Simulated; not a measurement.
# Lu/ZrS2/Pb: conductance against the thickness of the layer, part 3 of 3

Wanted: T(E), the conductance and its decay constant for Lu/ZrS2/Pb. The lower electrode is Lu hcp(0001), the upper one Pb fcc(111); the barrier is ZrS2 1T layers (two layers in the relaxed core). In the first transport cell, after relaxation, the nearest pair of electrode and barrier is Lu–S at 2.78 Å, at a slant, at the lower face and Pb–S at 3.60 Å, at a slant, too long for a bond, at the upper one. A gap without bonds adds to the barrier. All share a net of side 3.67 Å, which strains the lower electrode by +4.3 %, the upper one by +3.2 % and the barrier by +0.0 %, against typed lattice constants near PBE's. The first steps treat the bulk electrodes alone.

PBE+D3(BJ) DFT, plane waves, PAW files (the session's first sound run).

So far. Step 8 (Conductance on a fine mesh, atomic planes in the …): G = 4.4e12 S/m² (1/G = 0.227 Ω µm²), 0.090 times the step before of this kind. The largest error estimate is 185 %, from the leads' potential steps. In the worse lead the potential repeats within 95 meV, which the program flags as too much for a lead, so G carries that doubt. Step 10 (Fit against thickness): From the end points alone, β = ln(2.22e+14 / 4.4e+12) / 11.24 Å = 3.92 / 11.24 Å = 0.35 Å⁻¹.

**12. A check of the settings, 22 atoms**

This step: PBE DFT, plane waves, PAW files; ballistic transmission by layer matching between semi-infinite leads; changed: output.transmission.kmesh = [45, 45], output.transmission.temperature = 400.0.

System of this step: Lu/ZrS2/Pb. The cell holds 22 atoms: 11 Lu, 2 S, 1 Zr and 8 Pb. Its edges and angles: a = 3.670 Å, b = 3.670 Å, c = 67.564 Å, α = 90.0°, β = 90.0°, γ = 120.0°. Regions: left electrode, 11 atoms (11 Lu); barrier, 3 atoms (2 S and 1 Zr); right electrode, 8 atoms (8 Pb). Vacuum lies along c.

This run repeats an earlier one, its twin (the conductance run, 3 atomic planes between the electrodes), with two settings changed (output.transmission.kmesh, output.transmission.temperature; files written aside). It is meant to test whether the mesh across the current is converged and how the leads' temperature enters. Where the input is shown as a difference, that is against the step before, not the twin.

input.yaml

```yaml
crystal:
  lattice:
    - [3.67, 0.0, 0.0]
    - [-1.835, 3.1783132319, 0.0]
    - [0.0, 0.0, 67.5640483079]
  atoms:
    - { symbol: Lu, position: [0.33333333, 0.66666667, 0.1036053963] }
    - { symbol: Lu, position: [0.0, 0.0, 0.1425673858] }
    - { symbol: Lu, position: [0.33333333, 0.66666667, 0.1815293752] }
    - { symbol: Lu, position: [0.0, 0.0, 0.2204913647] }
    - { symbol: Lu, position: [0.33333333, 0.66666667, 0.2594533542] }
    - { symbol: Lu, position: [0.0, 0.0, 0.2984153437] }
    - { symbol: Lu, position: [0.33333333, 0.66666667, 0.3373773331] }
    - { symbol: Lu, position: [0.0, 0.0, 0.3763393226] }
    - { symbol: Lu, position: [0.33333333, 0.66666667, 0.4153013121] }
    - { symbol: Lu, position: [0.0, 0.0, 0.4542633016] }
    - { symbol: Lu, position: [0.33333333, 0.66666667, 0.4935304716] }
    - { symbol: S, position: [0.66666667, 0.33333333, 0.5200924087] }
    - { symbol: Zr, position: [0.33333333, 0.66666667, 0.5444990728] }
    - { symbol: S, position: [0.0, 0.0, 0.5665902269] }
    - { symbol: Pb, position: [0.33333333, 0.66666667, 0.6095937886] }
    - { symbol: Pb, position: [0.66666667, 0.33333333, 0.6520709431] }
    - { symbol: Pb, position: [0.0, 0.0, 0.6927915532] }
    - { symbol: Pb, position: [0.33333333, 0.66666667, 0.7335121633] }
    - { symbol: Pb, position: [0.66666667, 0.33333333, 0.7742327734] }
    - { symbol: Pb, position: [0.0, 0.0, 0.8149533835] }
    - { symbol: Pb, position: [0.33333333, 0.66666667, 0.8556739936] }
    - { symbol: Pb, position: [0.66666667, 0.33333333, 0.8963946037] }
kpoints:
  mp_grid: { grid: [8, 8, 1] }
scf:
  occupations: { method: fermi_dirac, width: 0.1 }
  max_iter: 150
hamiltonian:
  xc: pbe
output:
  transmission:
    kmesh: [45, 45]
    e_range: [-0.26, 0.27]
    de: 0.0375
    leads: [[4, 6], [18, 19]]
    temperature: 400.0
```

Launch:

```sh
$ dft run input.yaml --threads 4 --pin off --max-ram 10240MiB --backend cpu --events-out ev --progress --plain --runs-dir out
```

Elapsed: 18 min, on 4 threads of Arm Neoverse V1, shared host; peak memory 4.3 GiB.

Numbers from this step:

```yaml
free_energy: -263300.2607 eV
fermi_energy: 9.063 eV
transmission_at_the_fermi_level_a_spin_zone_mean: 0.3407
channels_of_the_lower_lead: 1.487
channels_of_the_upper_lead: 1.402
ballistic_conductance_of_the_lower_lead: 9.78e14 S/m²
potential_step_in_the_upper_lead: 27.4 meV
ballistic_conductance_of_the_upper_lead: 9.30e14 S/m²
junction_conductance: 2.22e14 S/m²
error_estimates_by_source_in_the_log_s_order: 0.1, 0, 28.4, 0.4 %
resistance_area_product_beyond_the_leads: 0.003460 Ω um²
```

One spin. The transmission, zone mean by energy, zero at the Fermi level:

```
energy (eV)  transmission, zone mean
     -0.260                    0.210
     -0.223                    0.234
     -0.185                    0.256
     -0.147                    0.272
     -0.110                    0.297
     -0.072                    0.309
     -0.035                    0.332
      0.003                    0.341
      0.040                    0.346
      0.077                    0.354
      0.115                    0.350
      0.152                    0.347
      0.190                    0.267
      0.228                    0.182
      0.265                    0.150
```

One spin. Table of open channels, zone mean by energy, zero at the Fermi level:

```
energy (eV)  lower lead  upper lead
     -0.260        1.31        1.38
     -0.223        1.34        1.39
     -0.185        1.37        1.38
     -0.147        1.37        1.37
     -0.110        1.43        1.38
     -0.072        1.44        1.39
     -0.035        1.46        1.41
      0.003        1.49        1.40
      0.040        1.49        1.41
      0.077        1.52        1.41
      0.115        1.53        1.41
      0.152        1.53        1.40
      0.190        1.11        1.40
      0.228       0.687        1.41
      0.265       0.628        1.43
```

Transmission over k1 and k2. At 0.0025 eV from the Fermi level.

Values, 12 rows by 16 columns, each cell a mean:
```
0.149 0.317 0.604 0.362 0.038 0.582 0.481 0.241 0.111 0.106 0.544 0.166 0.098 0.319 0.432 0.034
0.451 0.442 0.559 0.786 0.730 0.786 0.808 0.522 0.432 0.415 0.636 0.242 0.024 0.040 0.318 0.464
0.371 0.768 0.644 0.476 0.499 0.572 0.496 0.393 0.521 0.780 0.617 0.071 0.080 0.018 0.061 0.106
0.071 0.405 0.843 0.413 0.007 0.000 0.000 0.005 0.097 0.615 0.757 0.197 0.087 0.218 0.411 0.189
0.631 0.818 0.881 0.453 0.000 0.000 0.000 0.000 0.000 0.010 0.454 0.859 0.843 0.687 0.397 0.364
0.233 0.476 0.594 0.330 0.005 0.000 0.000 0.000 0.000 0.000 0.000 0.201 0.550 0.532 0.314 0.049
0.049 0.314 0.532 0.550 0.201 0.000 0.000 0.000 0.000 0.000 0.000 0.005 0.330 0.594 0.476 0.233
0.364 0.397 0.687 0.843 0.859 0.454 0.010 0.000 0.000 0.000 0.000 0.000 0.453 0.881 0.818 0.631
0.189 0.411 0.218 0.087 0.197 0.757 0.615 0.097 0.005 0.000 0.000 0.007 0.413 0.843 0.405 0.071
0.106 0.061 0.018 0.080 0.071 0.617 0.780 0.521 0.393 0.496 0.572 0.499 0.476 0.644 0.768 0.371
0.464 0.318 0.040 0.024 0.242 0.636 0.415 0.432 0.522 0.808 0.786 0.730 0.786 0.559 0.442 0.451
0.034 0.432 0.319 0.098 0.166 0.544 0.106 0.111 0.241 0.481 0.582 0.038 0.362 0.604 0.317 0.149
```
Columns: k1 (b1) from -0.489 to 0.489; rows upwards: k2 (b2) from -0.489 to 0.489.

The conductance is 2.2e14 S/m² against 2.2e14 S/m² in the twin: no change within 1 %, at 1.9 times the CPU time.

**13. What came out**

```yaml
1_g_at_7p84_a_gap: 0.00450 Ω um²
1_g_at_19p1_a_gap: 0.227 Ω um²
decay_constant_beta: 0.35 Å⁻¹
```

A fit of ln G against d gives β = 0.35 Å⁻¹, and step by step the slopes are 0.27 and 0.43 Å⁻¹. They differ by more than a fifth, so the fit is an average; how much of this is a real bend and how much error of the runs wasn't traced. At the Fermi level the layers of the barrier in the wide-window run (6 planes) hold from 0.098 to 1.5 states an eV and atom: none is empty there, through tails of the electrodes' states or through bands of its own. The program's largest error estimate on these conductances is 185 %, from the leads' potential steps, in the run that gave 4.4e12 S/m², so that value may be off by a large factor, and what is derived from it shares the doubt. In 3 of these 3 runs a lead's potential steps by more than 25 meV, which the program flags as too much. No spin-orbit coupling, phonons, disorder or image charges enter; the interfaces are ordered, one cell wide and lattice-matched by strain. Semilocal gaps are too small, which can bring a band edge of the barrier nearer to the Fermi level than it is.

[Logs are printed without paths, hosts, clocks, repeated set-up lines and the standing remarks that a program may print on its own settings, such as how far it seeks lower states.]

[Hosts, paths, dates, database ids (printed as entryN), source tags and the programs' standing remarks are cut or masked in the printed files.]
